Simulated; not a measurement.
## CN on Ni(110): change of the work function

Aim: the work function of Ni(110) at several coverages of CN (longbridge site), and the dipole that each adsorbate carries.

Method: plane-wave DFT, PBE, built-in PAW, in the first sound run; inputs show where later runs differ.

Most raw output is cut from this account.

In doubt: Bader basins on short bonds can need a finer grid (step 3), which would bear on Bader charges.

## Step 1: Starting point

The cell holds 5 atoms: 5 Ni. Its edges and angles: a = 3.520 Å, b = 2.489 Å, c = 22.978 Å, α = 90.0°, β = 90.0°, γ = 90.0°. Vacuum lies along c.

## Step 2: The clean slab

The bare slab comes first, as the zero from which every change is counted. The two lowest layers are held at bulk places and the upper ones relax. The dipole correction removes the false field that a one-sided slab makes across the periodic vacuum, so each face gets a flat vacuum level of its own.

input.yaml reads:

```yaml
crystal:
  lattice:
    - [3.52, 0.0, 0.0]
    - [0.0, 2.4890158698, 0.0]
    - [0.0, 0.0, 22.9780317396]
  atoms:
    - { symbol: Ni, position: [0.0, 0.0, 0.3916784563], spin: 0.7 }
    - { symbol: Ni, position: [0.5, 0.5, 0.4458392281], spin: 0.7 }
    - { symbol: Ni, position: [0.0, 0.0, 0.5], spin: 0.7 }
    - { symbol: Ni, position: [0.5, 0.5, 0.5541607719], spin: 0.7 }
    - { symbol: Ni, position: [0.0, 0.0, 0.6083215437], spin: 0.7 }
magnetization:
  spin_polarized: true
kpoints:
  mp_grid: { grid: [9, 12, 1] }
hamiltonian:
  xc: pbe
scf:
  occupations: { method: fermi_dirac, width: 0.1 }
  convergence: { dr2_threshold: 1.0e-08 }
efield:
  axis: 3
  dipole_correction: true
  ramp_position: 0.97
  ramp_width: 0.06
relax:
  f_tol: 0.02
  max_steps: 60
  constraints: [{ sites: [0, 1] }]
output:
  write_potential: true
  write_density: true
  volumetric_format: npy
```

The run is started by

```sh
dft run input.yaml --threads 4 --pin off --max-ram 12288MiB --backend cpu --events-out ev --progress --plain --runs-dir out
```

The job ended after 1.9 min (4 threads of Arm Neoverse V1, shared host; peak memory 0.9 GiB; 7.6 min of CPU time).

Relaxation path:

| step | energy less that of the first step (eV) | largest force component (eV/Å) |
| --- | --- | --- |
| 1 | 0.0000 | 0.6635 |
| 2 | -0.0286 | 0.4257 |
| 3 | -0.0499 | 0.0543 |
| 4 | -0.0501 | 0.0046 |

The run keeps the 4 symmetry operations that it works with, so distortions that break them were not tested.

The atoms that moved most (Å):

| atom | dx | dy | dz | length |
| --- | --- | --- | --- | --- |
| Ni5 | 0.000 | 0.000 | -0.117 | 0.117 |
| Ni4 | 0.000 | 0.000 | 0.035 | 0.035 |
| Ni3 | 0.000 | 0.000 | -0.032 | 0.032 |

Numbers from this step:

```
energy at zero smearing        : -29196.0607 eV
total moment                   : 3.556 μB
site moments                   : 0.8009, 0.6928, 0.7234, 0.6863, 0.8013 μB
work function, upper face      : 4.566 eV
work function, lower face      : 4.492 eV
dipole along the normal        : -0.003596 e·Å
step between the vacuum levels : 0.07426 eV
```

Running mean over 1.245 Å of the planar mean; the ramp of the sawtooth is left out. The electron's electrostatic potential energy less the Fermi level by z:

z (Å), electron's electrostatic potential energy less the Fermi level (eV) and a bar from the least value:
```
      3.5        4.5 ##############################
      4.0        4.5 ##############################
      4.5        4.5 ##############################
      5.0        4.5 ##############################
      5.5        4.5 ##############################
      6.0        4.5 ##############################
      6.5        4.4 ##############################
      7.0        4.2 #############################
      7.5        3.6 ############################
      8.0        0.8 #######################
      8.5       -4.7 #############
      9.0       -9.0 #####
      9.5      -10.1 ###
     10.0      -10.3 ##
     10.5      -10.7 ##
     11.0      -10.7 ##
     11.5      -10.2 ###
     12.0       -9.7 ####
     12.5      -10.1 ###
     13.0      -11.6 
     13.5      -11.6 
     14.0       -8.8 #####
     14.5       -3.1 ################
     15.0        2.0 #########################
     15.5        3.9 #############################
     16.0        4.4 ##############################
     16.5        4.5 ##############################
     17.0        4.6 ##############################
     17.5        4.6 ##############################
     18.0        4.6 ##############################
     18.5        4.6 ##############################
     19.0        4.6 ##############################
     19.5        4.6 ##############################
```

Site moment by atom:

| atom | site moment (μB) |
| --- | --- |
| Ni1 | 0.801 |
| Ni2 | 0.693 |
| Ni3 | 0.723 |
| Ni4 | 0.686 |
| Ni5 | 0.801 |

The relaxation took 4 steps and lowered the energy by 0.050 eV; the largest force on the free atoms ends at 0.0046 eV/Å.

The work function of the upper face is 4.57 eV.

## Step 3: Adsorbate added, k-mesh 5×6×1, coverage 0.25 ML

System of this step: CN/Ni(110). The cell holds 22 atoms: 20 Ni, 1 C and 1 N. Cell: a = 7.040 Å, b = 4.978 Å, c = 24.991 Å, α = 90.0°, β = 90.0°, γ = 90.0°. Vacuum lies along c.

The clean slab as it ended is repeated in the plane and the adsorbate is set on one face; the cell's size fixes the coverage, and the k-mesh shrinks with it to keep the sampling density about even. Adsorbate and upper layers relax, since the dipole depends on the height.

input.yaml reads:

```yaml
crystal:
  lattice:
    - [7.04, 0.0, 0.0]
    - [0.0, 4.9780317396, 0.0]
    - [0.0, 0.0, 24.9914171337]
  atoms:
    - { symbol: Ni, position: [0.0, 0.0, 0.3601236357], spin: 0.8 }
    - { symbol: Ni, position: [0.25, 0.25, 0.4099210492], spin: 0.69 }
    - { symbol: Ni, position: [0.0, 0.0, 0.4584252565], spin: 0.72 }
    - { symbol: Ni, position: [0.25, 0.25, 0.5109227402], spin: 0.69 }
    - { symbol: Ni, position: [0.0, 0.0, 0.5546492099], spin: 0.8 }
    - { symbol: Ni, position: [0.0, 0.5, 0.3601236357], spin: 0.8 }
    - { symbol: Ni, position: [0.25, 0.75, 0.4099210492], spin: 0.69 }
    - { symbol: Ni, position: [0.0, 0.5, 0.4584252565], spin: 0.72 }
    - { symbol: Ni, position: [0.25, 0.75, 0.5109227402], spin: 0.69 }
    - { symbol: Ni, position: [0.0, 0.5, 0.5546492099], spin: 0.8 }
    - { symbol: Ni, position: [0.5, 0.0, 0.3601236357], spin: 0.8 }
    - { symbol: Ni, position: [0.75, 0.25, 0.4099210492], spin: 0.69 }
    - { symbol: Ni, position: [0.5, 0.0, 0.4584252565], spin: 0.72 }
    - { symbol: Ni, position: [0.75, 0.25, 0.5109227402], spin: 0.69 }
    - { symbol: Ni, position: [0.5, 0.0, 0.5546492099], spin: 0.8 }
    - { symbol: Ni, position: [0.5, 0.5, 0.3601236357], spin: 0.8 }
    - { symbol: Ni, position: [0.75, 0.75, 0.4099210492], spin: 0.69 }
    - { symbol: Ni, position: [0.5, 0.5, 0.4584252565], spin: 0.72 }
    - { symbol: Ni, position: [0.75, 0.75, 0.5109227402], spin: 0.69 }
    - { symbol: Ni, position: [0.5, 0.5, 0.5546492099], spin: 0.8 }
    - { symbol: C, position: [0.25, 0.0, 0.5926601543] }
    - { symbol: "N", position: [0.25, 0.0, 0.6398763643] }
magnetization:
  spin_polarized: true
kpoints:
  mp_grid: { grid: [5, 6, 1] }
hamiltonian:
  xc: pbe
scf:
  occupations: { method: fermi_dirac, width: 0.1 }
  convergence: { dr2_threshold: 1.0e-08 }
efield:
  axis: 3
  dipole_correction: true
  ramp_position: 0.97
  ramp_width: 0.06
relax:
  f_tol: 0.02
  max_steps: 60
  constraints: [{ sites: [0, 1, 5, 6, 10, 11, 15, 16] }]
output:
  bader: true
  dos: { projected: true, e_range: [-8, 4] }
  write_potential: true
  write_density: true
  volumetric_format: npy
  elf: true
```

It took 34 min on 4 threads; peak memory 6.6 GiB; 2.2 h of CPU time.

Relaxation path:

| step | energy less that of the first step (eV) | largest force component (eV/Å) |
| --- | --- | --- |
| 1 | 0.0000 | 1.9707 |
| 2 | -0.0324 | 0.6699 |
| 3 | -0.0684 | 0.3350 |
| 4 | -0.1030 | 0.6196 |
| 5 | -0.1592 | 0.0375 |
| 6 | -0.1597 | 0.0148 |

The run keeps the 4 symmetry operations that it works with, so distortions that break them were not tested.

The atoms that moved most (Å):

| atom | dx | dy | dz | length |
| --- | --- | --- | --- | --- |
| C21 | 0.000 | 0.000 | -0.321 | 0.321 |
| N22 | 0.000 | 0.000 | -0.287 | 0.287 |
| Ni5 | -0.141 | 0.000 | 0.057 | 0.153 |
| Ni15 | 0.141 | 0.000 | 0.057 | 0.153 |
| Ni10 | -0.110 | 0.000 | 0.011 | 0.110 |
| Ni20 | 0.110 | 0.000 | 0.011 | 0.110 |
| Ni9 | 0.000 | -0.002 | 0.083 | 0.083 |
| Ni4 | 0.000 | 0.002 | 0.083 | 0.083 |

The relaxed structure:

```cif
data_structure
_symmetry_space_group_name_H-M 'P 1'
_symmetry_Int_Tables_number 1
_cell_length_a 7.0400
_cell_length_b 4.9780
_cell_length_c 24.9914
_cell_angle_alpha 90.000
_cell_angle_beta 90.000
_cell_angle_gamma 90.000
_cell_volume 875.83
loop_
_atom_site_label
_atom_site_type_symbol
_atom_site_fract_x
_atom_site_fract_y
_atom_site_fract_z
_atom_site_occupancy
Ni1 Ni 0.00000 0.00000 0.36012 1
Ni2 Ni 0.25000 0.25000 0.40992 1
Ni3 Ni 0.00203 0.00000 0.45850 1
Ni4 Ni 0.25000 0.25031 0.51426 1
Ni5 Ni 0.97993 0.00000 0.55695 1
Ni6 Ni 0.00000 0.50000 0.36012 1
Ni7 Ni 0.25000 0.75000 0.40992 1
Ni8 Ni 0.00583 0.50000 0.45879 1
Ni9 Ni 0.25000 0.74969 0.51426 1
Ni10 Ni 0.98441 0.50000 0.55508 1
Ni11 Ni 0.50000 0.00000 0.36012 1
Ni12 Ni 0.75000 0.25000 0.40992 1
Ni13 Ni 0.49797 0.00000 0.45850 1
Ni14 Ni 0.75000 0.25146 0.50763 1
Ni15 Ni 0.52007 0.00000 0.55695 1
Ni16 Ni 0.50000 0.50000 0.36012 1
Ni17 Ni 0.75000 0.75000 0.40992 1
Ni18 Ni 0.49417 0.50000 0.45879 1
Ni19 Ni 0.75000 0.74854 0.50763 1
Ni20 Ni 0.51559 0.50000 0.55508 1
C21 C 0.25000 0.00000 0.57984 1
N22 N 0.25000 0.00000 0.62841 1
```

This step gave:

| Property | Result |
| --- | --- |
| energy at zero smearing | -117418.5454 eV |
| total moment | 13.45 μB |
| work function, upper face | 5.905 eV |
| work function, lower face | 4.499 eV |
| dipole along the normal | -0.2724 e·Å |
| step between the vacuum levels | 1.406 eV |

Running mean over 1.245 Å of the planar mean; the ramp of the sawtooth is left out. Electron's electrostatic potential energy less the Fermi level against z:

z (Å), electron's electrostatic potential energy less the Fermi level (eV) and a bar from the least value:
```
      3.5        4.5 ############################
      4.0        4.5 ############################
      4.5        4.5 ############################
      5.0        4.5 ############################
      5.5        4.5 ############################
      6.0        4.5 ############################
      6.5        4.4 ###########################
      7.0        4.2 ###########################
      7.5        3.6 ##########################
      8.0        0.9 #####################
      8.5       -4.7 ############
      9.0       -9.0 #####
      9.5      -10.1 ###
     10.0      -10.3 ##
     10.5      -10.6 ##
     11.0      -10.7 ##
     11.5      -10.3 ##
     12.0       -9.7 ###
     12.5      -10.0 ###
     13.0      -11.2 #
     13.5      -11.7 
     14.0      -10.3 ##
     14.5       -5.4 ###########
     15.0        0.1 ####################
     15.5        2.6 ########################
     16.0        3.8 ##########################
     16.5        5.1 #############################
     17.0        5.7 ##############################
     17.5        5.9 ##############################
     18.0        5.9 ##############################
     18.5        5.9 ##############################
     19.0        5.9 ##############################
     19.5        5.9 ##############################
     20.0        5.9 ##############################
     20.5        5.9 ##############################
     21.0        5.9 ##############################
     21.5        5.9 ##############################
```

The density of states has structure finer than the step of the table below, so its rows give means over 0.5 eV, whole bins alone (the curve runs from -8 to 1.98 eV). Peaks (eV: height): total -2.26: 72.8, -2.17: 68.2, -2.02: 65.1, -1.53: 81.9, -1.41: 67.4, -0.72: 85.3, -0.66: 87.8; up -2.26: 45.1, -2.17: 49.0, -2.05: 36.8, -1.53: 50.3, -1.32: 39.5, -0.72: 59.6, -0.66: 55.8; down -2.53: 35.1, -1.50: 43.4, -1.41: 37.6, -0.51: 35.1, -0.33: 34.7, -0.12: 40.3, 0.21: 45.7.

The density of states by energy, zero at the Fermi level; means over each step; values in states/eV a cell:

| energy (eV) | total | up | down |
| --- | --- | --- | --- |
| -7.5 | 1.91 | 0.971 | 0.943 |
| -7.0 | 1.79 | 0.896 | 0.890 |
| -6.5 | 2.74 | 1.39 | 1.35 |
| -6.0 | 5.37 | 2.77 | 2.60 |
| -5.5 | 5.39 | 2.96 | 2.43 |
| -5.0 | 6.90 | 3.76 | 3.14 |
| -4.5 | 10.5 | 6.67 | 3.86 |
| -4.0 | 23.0 | 15.0 | 7.98 |
| -3.5 | 29.6 | 17.9 | 11.7 |
| -3.0 | 36.6 | 20.4 | 16.1 |
| -2.5 | 44.2 | 26.6 | 17.6 |
| -2.0 | 51.6 | 29.2 | 22.4 |
| -1.5 | 58.8 | 29.7 | 29.1 |
| -1.0 | 61.7 | 36.4 | 25.3 |
| -0.5 | 53.9 | 24.3 | 29.6 |
| 0.0 | 37.8 | 4.07 | 33.8 |
| 0.5 | 14.9 | 3.30 | 11.6 |
| 1.0 | 7.24 | 3.18 | 4.06 |
| 1.5 | 6.68 | 3.35 | 3.34 |

Projected DOS per atom over height of the atomic layer and energy from the Fermi level. Layers: Ni4 Ni4 Ni4 Ni4 Ni4 C N from below.

Ten even steps from '_' (0.02 states/eV) to '@' (4.08 states/eV), each cell a mean:
```
______________
______________
______________
::::::..::____
++==--==++____
##++**++##__..
@@**++**%%__..
%%**##++%%__..
**++==++**____
++**++++++____
==++==++==____
::======::____
..--==--::__--
..::--::..__==
__......____..
__________::..
__________....
__________::..
__________..__
______________
______________
______________
```
Columns: height of the atomic layer (Å) from 9 to 15.7 (not evenly spaced); rows upwards: energy from the Fermi level (eV) from -7.96 to 1.95.

Projected DOS per atom, spin up over height of the atomic layer and energy from the Fermi level. Layers: Ni4 Ni4 Ni4 Ni4 Ni4 C N from below.

Values in states/eV, 22 rows by 7 columns, each cell a mean:
```
0.12 0.10 0.08 0.11 0.12 0.09 0.13
0.12 0.12 0.11 0.11 0.11 0.07 0.09
0.11 0.13 0.11 0.13 0.12 0.04 0.08
0.15 0.11 0.13 0.12 0.15 0.06 0.09
0.20 0.18 0.20 0.19 0.21 0.05 0.08
0.99 1.07 1.16 1.26 1.30 0.06 0.19
2.38 1.82 1.42 1.68 2.06 0.04 0.34
2.16 1.17 1.49 1.08 1.87 0.03 0.22
1.49 1.06 0.85 1.13 1.35 0.04 0.18
1.52 1.51 1.54 1.33 1.33 0.04 0.16
1.23 1.25 0.95 1.18 1.14 0.09 0.18
0.61 0.99 0.75 0.87 0.67 0.05 0.14
0.45 1.01 1.19 1.04 0.62 0.11 0.64
0.31 0.60 0.93 0.60 0.30 0.16 0.96
0.14 0.34 0.44 0.35 0.17 0.19 0.31
0.08 0.16 0.15 0.18 0.11 0.51 0.31
0.08 0.12 0.12 0.15 0.09 0.42 0.21
0.05 0.09 0.09 0.10 0.10 0.57 0.25
0.02 0.06 0.09 0.06 0.07 0.29 0.11
0.02 0.06 0.08 0.04 0.02 0.07 0.02
0.01 0.04 0.06 0.04 0.01 0.04 0.01
0.02 0.06 0.08 0.04 0.01 0.07 0.02
```
Columns: height of the atomic layer (Å) from 9 to 15.7 (not evenly spaced); rows upwards: energy from the Fermi level (eV) from -7.96 to 1.95.

Projected DOS per atom, spin down over height of the atomic layer and energy from the Fermi level. Layers: Ni4 Ni4 Ni4 Ni4 Ni4 C N from below.

Values in states/eV, 22 rows by 7 columns, each cell a mean:
```
0.15 0.15 0.14 0.14 0.14 0.10 0.10
0.14 0.16 0.12 0.15 0.13 0.06 0.09
0.21 0.18 0.18 0.16 0.20 0.06 0.08
0.93 0.76 0.96 0.61 0.82 0.05 0.08
2.05 1.62 1.17 1.54 1.86 0.03 0.17
1.89 1.21 1.37 1.09 1.62 0.03 0.29
1.70 0.97 1.01 1.01 1.58 0.03 0.27
1.44 1.34 1.45 1.29 1.40 0.03 0.21
1.12 1.18 1.05 1.19 1.12 0.03 0.15
0.86 1.08 0.81 1.05 0.94 0.06 0.16
0.47 0.99 0.72 0.93 0.51 0.04 0.11
0.34 0.76 0.98 0.91 0.51 0.05 0.18
0.31 0.48 0.68 0.49 0.29 0.13 0.70
0.13 0.29 0.41 0.33 0.17 0.13 0.83
0.10 0.19 0.21 0.19 0.10 0.19 0.35
0.08 0.13 0.12 0.16 0.09 0.61 0.38
0.07 0.10 0.10 0.12 0.08 0.41 0.21
0.05 0.10 0.09 0.10 0.11 0.62 0.28
0.02 0.06 0.09 0.06 0.05 0.22 0.09
0.02 0.06 0.08 0.04 0.02 0.06 0.02
0.01 0.04 0.06 0.04 0.01 0.04 0.01
0.02 0.06 0.08 0.04 0.01 0.08 0.02
```
Columns: height of the atomic layer (Å) from 9 to 15.7 (not evenly spaced); rows upwards: energy from the Fermi level (eV) from -7.96 to 1.95.

Site moment by atom:

| atom | site moment (μB) |
| --- | --- |
| Ni1 | 0.811 |
| Ni2 | 0.685 |
| Ni3 | 0.719 |
| Ni4 | 0.500 |
| Ni5 | 0.589 |
| Ni6 | 0.794 |
| Ni7 | 0.685 |
| Ni8 | 0.723 |
| Ni9 | 0.500 |
| Ni10 | 0.796 |
| Ni11 | 0.811 |
| Ni12 | 0.713 |
| Ni13 | 0.719 |
| Ni14 | 0.676 |
| Ni15 | 0.589 |
| Ni16 | 0.794 |
| Ni17 | 0.713 |
| Ni18 | 0.723 |
| Ni19 | 0.676 |
| Ni20 | 0.796 |
| C21 | 0.001 |
| N22 | -0.007 |

Spin density in the ca plane at fractional y = 0.000, with atoms of Ni and C and N within 0.2 Å of it.

Values in e/Å³, 10 rows by 16 columns, each cell a mean:
```
0.0 0.0 0.4 0.2 0.1 0.5 0.0 0.6 0.2 0.0 0.0 0.0 0.0 0.0 0.0 0.0
0.0 0.0 0.0 0.0 0.0 0.0 0.0 0.0 0.0 0.0 0.0 0.0 0.0 0.0 0.0 0.0
0.0 0.0 0.0 0.0 0.0 0.0 0.0 0.0 0.0 0.0 0.0 0.0 0.0 0.0 0.0 0.0
0.0 0.0 0.0 0.0 0.0 0.0 0.0 0.0 0.0 0.0 0.0 0.0 0.0 0.0 0.0 0.0
0.0 0.0 0.7 0.4 0.1 1.0 0.0 0.8 0.3 0.0 0.0 0.0 0.0 0.0 0.0 0.0
0.0 0.0 0.4 0.2 0.1 0.5 0.0 0.1 0.1 0.0 0.0 0.0 0.0 0.0 0.0 0.0
0.0 0.0 0.0 0.0 0.0 0.0 0.0 0.0 0.0 0.0 0.0 0.0 0.0 0.0 0.0 0.0
0.0 0.0 0.0 0.0 0.0 0.0 0.0 0.0 0.0 0.0 0.0 0.0 0.0 0.0 0.0 0.0
0.0 0.0 0.0 0.0 0.0 0.0 0.0 0.0 0.0 0.0 0.0 0.0 0.0 0.0 0.0 0.0
0.0 0.0 0.7 0.4 0.1 1.0 0.0 0.4 0.2 0.0 0.0 0.0 0.0 0.0 0.0 0.0
```
Columns run along c (16.0 Å, from fractional 0.25 to 0.89 of the cell), rows up along a (7.0 Å). Atoms in or near the plane, at fractional coordinates: Ni at (0.36, 0.00), Ni at (0.46, 0.00), Ni at (0.56, 0.98), Ni at (0.36, 0.50), Ni at (0.46, 0.50), Ni at (0.56, 0.52), C at (0.58, 0.25), N at (0.63, 0.25).

Electrostatic potential energy in the ca plane at fractional y = 0.000, with atoms of Ni and C and N within 0.2 Å of it. With pseudopotentials it is smooth inside the atoms' cores, unlike the true potential.

Ten even steps from '0' (-62 eV) to '9' (7 eV), each cell a mean:
```
99972004886101588400169999999999999999999999
99986447998545898632479999999999999999999999
99998889999888999877899999999999999999999999
99999999999999999999999999999999999999999999
99999999999999999999999999999999999999999999
99999999999999999999999999999999999999999999
99998889999888999877899999999999999999999999
99986447998545898621479999999999999999999999
99972004886101588400169999999999999999999999
99961003885000488400169999999999999999999999
99974126897212689743589999999999999999999999
99998678998767899887789999999999999999999999
99999999999999999987457557999999999999999999
99999999999999998884003104999999999999999999
99999999999999998884003104999999999999999999
99999999999999999987557557999999999999999999
99997678998767899887789999999999999999999999
99974125887212689743589999999999999999999999
99961003885000488400169999999999999999999999
```
Columns run along c (16.0 Å, from fractional 0.28 to 0.92 of the cell; values clipped at the 3rd and 97th percentile), rows up along a (7.0 Å). Atoms in or near the plane, at fractional coordinates: Ni at (0.36, 0.00), Ni at (0.46, 0.00), Ni at (0.56, 0.98), Ni at (0.36, 0.50), Ni at (0.46, 0.50), Ni at (0.56, 0.52), C at (0.58, 0.25), N at (0.63, 0.25).

[end of part 1 of 3]

[Logs are printed without paths, hosts, clocks, repeated set-up lines and the standing remarks that a program may print on its own settings, such as how far it seeks lower states.]

[Hosts, paths, dates, database ids (printed as entryN), source tags and the programs' standing remarks are cut or masked in the printed files.]

[Maps of the electrostatic potential energy from the program leave out the sawtooth potential of an applied field or a dipole correction, so their vacuum need not be flat; planar profiles and work functions include it.]
